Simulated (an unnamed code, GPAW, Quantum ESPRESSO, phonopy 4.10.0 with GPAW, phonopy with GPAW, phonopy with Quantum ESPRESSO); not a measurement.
# RbZnI3 (Pm-3m): zone-centre modes from displaced atoms, part 2 of 2

Aim: the zone-centre modes of RbZnI3 (Pm-3m) from the forces on displaced atoms, in more than one program.

Quantum ESPRESSO 7.5; DFT LDA, scalar-relativistic, plane waves, JTH PAW pseudopotentials (first level; the others are named where they enter).

So far. Step 5 (Force constants by phonopy, Quantum ESPRESSO LDA (own …): The lowest optical mode at Γ is imaginary, 22i cm⁻¹. Step 6 (The level's own cell, GPAW LDA): Little changed from the start: no atom moved by 0.005 Å and no cell edge by 0.1 %.

The structure was built from a prototype and need not be the compound's stable phase.

## 7. Displaced cells, GPAW LDA (own cell)

Level of this step: DFT LDA, scalar-relativistic, plane waves, GPAW PAW setups (GPAW).

forces.py reads:

```python
import os
import numpy as np
from ase.io import read, write
from gpaw import GPAW, PW, FermiDirac
from glob import glob
from ase.parallel import parprint, world

def calculator(label):
    return GPAW(mode=PW(500), xc='LDA', kpts={'size': (6, 6, 6), 'gamma': True}, occupations=FermiDirac(0.1),
                convergence={'forces': 1e-4, 'density': 1e-7}, maxiter=200, txt=label + '.txt')

forces = []
for name in sorted(glob('POSCAR-*')):
    atoms = read(name, format='vasp')
    atoms.calc = calculator(name.replace('POSCAR', 'disp'))
    forces.append(atoms.get_forces())
    parprint(name, 'energy', round(atoms.get_potential_energy(), 6), 'eV  largest force', round(float(abs(forces[-1]).max()), 5), 'eV/A', flush=True)
if world.rank == 0:
    np.save('forces.npy', np.array(forces))
```

POSCAR reads:

```
Rb Zn I 
 1.0000000000000000
     5.5533941999999987    0.0000000000000000    0.0000000000000000
     0.0000000000000000    5.5533941999999987    0.0000000000000000
     0.0000000000000000    0.0000000000000000    5.5533941999999987
 Rb  Zn  I  
   1   1   3
Direct
  0.0000000000000000  0.0000000000000000  0.0000000000000000
  0.4999999999999999  0.4999999999999999  0.4999999999999999
  0.4999999999999999  0.4999999999999999  0.0000000000000000
  0.4999999999999999  0.0000000000000000  0.4999999999999999
  0.0000000000000000  0.4999999999999999  0.4999999999999999
```

displace.py reads:

```python
import phonopy
from phonopy.interface.calculator import read_crystal_structure, write_supercells_with_displacements

cell, info = read_crystal_structure('POSCAR', interface_mode='vasp')
ph = phonopy.Phonopy(cell, supercell_matrix=[1, 1, 1], primitive_matrix='P')
ph.generate_displacements(distance=0.01)
write_supercells_with_displacements('vasp', ph.supercell, ph.supercells_with_displacements)
ph.save('phonopy_disp.yaml')
print(len(ph.supercells_with_displacements), 'displaced supercells of', len(ph.supercell), 'atoms')
```

On the command line:

```sh
$ python displace.py
$ mpirun -n 4 gpaw python forces.py
```

Log:

```text
POSCAR-001 energy -13.042762 eV  largest force 0.0039 eV/A
POSCAR-002 energy -13.042762 eV  largest force 0.0148 eV/A
POSCAR-003 energy -13.042676 eV  largest force 0.02666 eV/A
```

Numbers from this step:

```
net force left over, by displaced cell : 0, 0, 0 eV/Å
```

The largest force components lie between 0.0039 and 0.027 eV/Å; forces this small want a tight SCF.

## 8. Force constants by phonopy, GPAW LDA (own cell)

phonons.py reads:

```python
import numpy as np
import phonopy

ph = phonopy.load('phonopy_disp.yaml', produce_fc=False, is_nac=False)
f = np.load('forces.npy')
ph.forces = f - f.mean(axis=1, keepdims=True)
ph.produce_force_constants()
ph.symmetrize_force_constants()
ph.run_qpoints([[0, 0, 0]])
print('THz', np.round(ph.qpoints.frequencies[0], 3))
ph.set_irreps([0, 0, 0], degeneracy_tolerance=0.05)
ph.show_irreps()
```

On the command line:

```sh
$ python phonons.py
```

Log:

```text
THz [-0.705 -0.705 -0.705 -0.     0.     0.     0.992  0.992  0.992  1.158
  1.158  1.158  3.289  3.289  3.289]

-------------------------------
  Irreducible representations
-------------------------------
q-point: [0. 0. 0.]
Point group: m-3m
Point group at q-point: m-3m

Original rotation matrices:

     1         2         3         4         5         6
 --------  --------  --------  --------  --------  --------
  1  0  0  -1  0  0   0 -1  0   0  1  0  -1  0  0   1  0  0
  0  1  0   0 -1  0   1  0  0  -1  0  0   0 -1  0   0  1  0
  0  0  1   0  0 -1   0  0  1   0  0 -1   0  0  1   0  0 -1

     7         8         9        10        11        12
 --------  --------  --------  --------  --------  --------
  0  1  0   0 -1  0   1  0  0  -1  0  0   0 -1  0   0  1  0
 -1  0  0   1  0  0   0 -1  0   0  1  0  -1  0  0   1  0  0
  0  0  1   0  0 -1   0  0 -1   0  0  1   0  0 -1   0  0  1

    13        14        15        16        17        18
 --------  --------  --------  --------  --------  --------
 -1  0  0   1  0  0   0  1  0   0 -1  0   0  0  1   0  0 -1
  0  1  0   0 -1  0   1  0  0  -1  0  0   1  0  0  -1  0  0
  0  0 -1   0  0  1   0  0 -1   0  0  1   0  1  0   0 -1  0

    19        20        21        22        23        24
 --------  --------  --------  --------  --------  --------
  0  0  1   0  0 -1   0  0  1   0  0 -1   0  0  1   0  0 -1
  0 -1  0   0  1  0  -1  0  0   1  0  0   0  1  0   0 -1  0
  1  0  0  -1  0  0   0 -1  0   0  1  0  -1  0  0   1  0  0

    25        26        27        28        29        30
 --------  --------  --------  --------  --------  --------
  0  0 -1   0  0  1   0  0 -1   0  0  1   0  0 -1   0  0  1
  1  0  0  -1  0  0   0 -1  0   0  1  0  -1  0  0   1  0  0
  0 -1  0   0  1  0  -1  0  0   1  0  0   0  1  0   0 -1  0

    31        32        33        34        35        36
 --------  --------  --------  --------  --------  --------
  0  0 -1   0  0  1   0  1  0   0 -1  0   1  0  0  -1  0  0
[...]
37        38        39        40        41        42
 --------  --------  --------  --------  --------  --------
[...]
43        44        45        46        47        48
 --------  --------  --------  --------  --------  --------
[...]
Transformation matrix:

 1.000  0.000  0.000
 0.000  1.000  0.000
 0.000  0.000  1.000

Rotation matrices after transformation matrix:

     E         i        C4        S4       C4^2       sgh
 --------  --------  --------  --------  --------  --------
[...]
C4        S4       C4^2       sgh       C2        sgd
 --------  --------  --------  --------  --------  --------
[...]
C4^2       sgh       C2        sgd       C3        S6
 --------  --------  --------  --------  --------  --------
[...]
C2        sgd       C3        S6        C4        S4
 --------  --------  --------  --------  --------  --------
[...]
C3        S6        C2        sgd       C3        S6
 --------  --------  --------  --------  --------  --------
[...]
C4        S4        C3        S6        C4        S4
 --------  --------  --------  --------  --------  --------
[...]
0  1  0   0 -1  0   0  0  1   0  0 -1   0  0  1   0  0 -1
  1  0  0  -1  0  0   1  0  0  -1  0  0   0 -1  0   0  1  0

    C3        S6        C2        sgd       C3        S6
 --------  --------  --------  --------  --------  --------
  0 -1  0   0  1  0  -1  0  0   1  0  0   0 -1  0   0  1  0
  0  0  1   0  0 -1   0  0  1   0  0 -1   0  0 -1   0  0  1
 -1  0  0   1  0  0   0  1  0   0 -1  0   1  0  0  -1  0  0

    C2        sgd       C3        S6        C4        S4
 --------  --------  --------  --------  --------  --------
 -1  0  0   1  0  0   0  1  0   0 -1  0   1  0  0  -1  0  0
  0  0 -1   0  0  1   0  0 -1   0  0  1   0  0 -1   0  0  1
  0 -1  0   0  1  0  -1  0  0   1  0  0   0  1  0   0 -1  0

Character table:

  1 (  -0.705): T1u
    ( 3,   0.0) ( 3, 180.0) ( 1,   0.0) ( 1, 180.0) ( 1, 180.0) ( 1,   0.0)
    ( 1,   0.0) ( 1, 180.0) ( 1, 180.0) ( 1,   0.0) ( 1, 180.0) ( 1,   0.0)
    ( 1, 180.0) ( 1,   0.0) ( 1, 180.0) ( 1,   0.0) ( 0,   0.0) ( 0,   0.0)
    ( 1, 180.0) ( 1,   0.0) ( 0,   0.0) ( 0,   0.0) ( 1,   0.0) ( 1, 180.0)
    ( 0,   0.0) ( 0,   0.0) ( 1, 180.0) ( 1,   0.0) ( 0,   0.0) ( 0,   0.0)
    ( 1,   0.0) ( 1, 180.0) ( 0,   0.0) ( 0,   0.0) ( 1,   0.0) ( 1, 180.0)
    ( 0,   0.0) ( 0,   0.0) ( 1, 180.0) ( 1,   0.0) ( 0,   0.0) ( 0,   0.0)
    ( 1, 180.0) ( 1,   0.0) ( 0,   0.0) ( 0,   0.0) ( 1,   0.0) ( 1, 180.0)

  4 (  -0.000): T1u
    ( 3,   0.0) ( 3, 180.0) ( 1,   0.0) ( 1, 180.0) ( 1, 180.0) ( 1,   0.0)
    ( 1,   0.0) ( 1, 180.0) ( 1, 180.0) ( 1,   0.0) ( 1, 180.0) ( 1,   0.0)
    ( 1, 180.0) ( 1,   0.0) ( 1, 180.0) ( 1,   0.0) ( 0,   0.0) ( 0,   0.0)
    ( 1, 180.0) ( 1,   0.0) ( 0,   0.0) ( 0,   0.0) ( 1,   0.0) ( 1, 180.0)
    ( 0,   0.0) ( 0,   0.0) ( 1, 180.0) ( 1,   0.0) ( 0,   0.0) ( 0,   0.0)
    ( 1,   0.0) ( 1, 180.0) ( 0,   0.0) ( 0,   0.0) ( 1,   0.0) ( 1, 180.0)
    ( 0,   0.0) ( 0,   0.0) ( 1, 180.0) ( 1,   0.0) ( 0,   0.0) ( 0,   0.0)
    ( 1, 180.0) ( 1,   0.0) ( 0,   0.0) ( 0,   0.0) ( 1,   0.0) ( 1, 180.0)

  7 (   0.992): T2u
[...]
10 (   1.158): T1u
[...]
13 (   3.289): T1u
    ( 3,   0.0) ( 3, 180.0) ( 1,   0.0) ( 1, 180.0) ( 1, 180.0) ( 1,   0.0)
    ( 1,   0.0) ( 1, 180.0) ( 1, 180.0) ( 1,   0.0) ( 1, 180.0) ( 1,   0.0)
    ( 1, 180.0) ( 1,   0.0) ( 1, 180.0) ( 1,   0.0) ( 0,   0.0) ( 0,   0.0)
    ( 1, 180.0) ( 1,   0.0) ( 0,   0.0) ( 0,   0.0) ( 1,   0.0) ( 1, 180.0)
    ( 0,   0.0) ( 0,   0.0) ( 1, 180.0) ( 1,   0.0) ( 0,   0.0) ( 0,   0.0)
    ( 1,   0.0) ( 1, 180.0) ( 0,   0.0) ( 0,   0.0) ( 1,   0.0) ( 1, 180.0)
    ( 0,   0.0) ( 0,   0.0) ( 1, 180.0) ( 1,   0.0) ( 0,   0.0) ( 0,   0.0)
    ( 1, 180.0) ( 1,   0.0) ( 0,   0.0) ( 0,   0.0) ( 1,   0.0) ( 1, 180.0)
```

Worked out from the results:

```yaml
highest_optical_zone_centre_mode_no_lo_to_term: 109.7 cm⁻¹
lowest_optical_zone_centre_mode: -23.52 cm⁻¹
```

No LO-TO term; unit eigenvectors of the mass-weighted matrix. Modes at Γ, with each element's share of the kinetic energy (negative means imaginary):

| mode | frequency (cm⁻¹) | symmetry | Rb % | Zn % | I % |
| --- | --- | --- | --- | --- | --- |
| 1 | -23.5 | T1u | 1 | 68 | 31 |
| 2 | -23.5 | T1u | 1 | 68 | 31 |
| 3 | -23.5 | T1u | 1 | 68 | 31 |
| 4 | 0.0 | T1u | 16 | 12 | 72 |
| 5 | 0.0 | T1u | 16 | 12 | 72 |
| 6 | 0.0 | T1u | 16 | 12 | 72 |
| 7 | 33.1 | T2u | 0 | 0 | 100 |
| 8 | 33.1 | T2u | 0 | 0 | 100 |
| 9 | 33.1 | T2u | 0 | 0 | 100 |
| 10 | 38.6 | T1u | 83 | 0 | 17 |
| 11 | 38.6 | T1u | 83 | 0 | 17 |
| 12 | 38.6 | T1u | 83 | 0 | 17 |
| 13 | 109.7 | T1u | 0 | 19 | 80 |
| 14 | 109.7 | T1u | 0 | 19 | 80 |
| 15 | 109.7 | T1u | 0 | 19 | 80 |

The highest optical mode goes from 109.8 cm⁻¹ in the first level to 109.7 cm⁻¹, in a cell 0.1 % smaller.

## 9. The two compared: Quantum ESPRESSO LDA JTH PAW 50 (own cell) and GPAW LDA 500 (own cell)

Modes are matched by rank at each shared wavevector, so modes of unlike symmetry can be paired where their order differs.

Worked out from the results:

| Item | Value |
| --- | --- |
| root-mean-square difference | 1.03 cm⁻¹ |
| largest difference | 1.75 cm⁻¹ |

Mode numbers are those of the first run; the acoustic modes at Γ are left out. Frequencies side by side, by row:

| q (reciprocal lattice) | mode | Quantum ESPRESSO LDA JTH PAW 50 (own cell) (cm⁻¹) | GPAW LDA 500 (own cell) (cm⁻¹) |
| --- | --- | --- | --- |
| 0 0 0 | 1 | -21.77 | -23.52 |
| 0 0 0 | 2 | -21.77 | -23.52 |
| 0 0 0 | 3 | -21.77 | -23.52 |
| 0 0 0 | 7 | 32.96 | 33.08 |
| 0 0 0 | 8 | 32.96 | 33.08 |
| 0 0 0 | 9 | 32.96 | 33.08 |
| 0 0 0 | 10 | 39.7 | 38.64 |
| 0 0 0 | 11 | 39.7 | 38.64 |
| 0 0 0 | 12 | 39.7 | 38.64 |
| 0 0 0 | 13 | 109.8 | 109.7 |
| 0 0 0 | 14 | 109.8 | 109.7 |
| 0 0 0 | 15 | 109.8 | 109.7 |

The largest difference on the solved modes is 1.75 cm⁻¹, 1.6 % of the first level's highest frequency.

## 10. The ladder

Results are set side by side.

Optical modes at the zone centre, no LO-TO term. Levels:

| level | volume (Å³/atom) | highest (cm⁻¹) | median (cm⁻¹) | lowest optical (cm⁻¹) | imaginary modes |
| --- | --- | --- | --- | --- | --- |
| Quantum ESPRESSO LDA JTH PAW 50 (own cell) | 34.28 | 109.8 | 36.3 | -21.8 | 3 |
| GPAW LDA 500 (own cell) | 34.25 | 109.7 | 35.9 | -23.5 | 3 |

The highest mode spans 109.7 to 109.8 cm⁻¹ over the rows.

## 11. Results

```yaml
space_group_after_relaxation: Pm-3m
highest_and_lowest_optical_mode_quantum_espresso_lda_jth_paw_50_own_cell: 110 and -22 cm⁻¹
highest_and_lowest_optical_mode_gpaw_lda_500_own_cell: 110 and -24 cm⁻¹
highest_optical_zone_centre_mode_no_lo_to_term_first_level: 109.8 cm⁻¹
```

**Reading.** With Quantum ESPRESSO LDA the optical modes of RbZnI3 at the zone centre run from 22i to 110 cm⁻¹, so the structure is a saddle point at this level. Each in its own relaxed cell, GPAW LDA 500 misses Quantum ESPRESSO LDA JTH PAW 50 by 0.94 % of its highest frequency (root mean square). Imaginary modes count as negative numbers here; near zero a small change of the force constants moves a frequency far, so these shares overstate differences in soft modes and another measure could rank the levels otherwise. Where modes are paired by rank, a crossing of modes can hide larger changes than these shares show. Every level has imaginary modes at the zone centre, so this structure is a saddle point. These are harmonic frequencies at zero temperature: anharmonic shifts and linewidths and thermal expansion are left out. Spin-orbit coupling is left out, which can matter for the heavy elements here. The functional closes or nearly closes the gap here, so the crystal was run with smearing as for a metal, whatever it is in nature. The unnamed code's run uses PAW files made for PBE under another functional. The structure is a hypothetical one, built on a prototype. The electrons are smeared by 0.1 eV in the forces, which acts like an electron temperature; in a metal or semimetal, modes can move by several per cent with it and with the k mesh.

[Host names and launcher messages were left out of these logs when they were recorded.]

[Logs are printed without paths, hosts, clocks, repeated set-up lines and the standing remarks that a program may print on its own settings, such as how far it seeks lower states.]

[Hosts, paths, dates, database ids (printed as entryN), source tags and the programs' standing remarks are cut or masked in the printed files.]
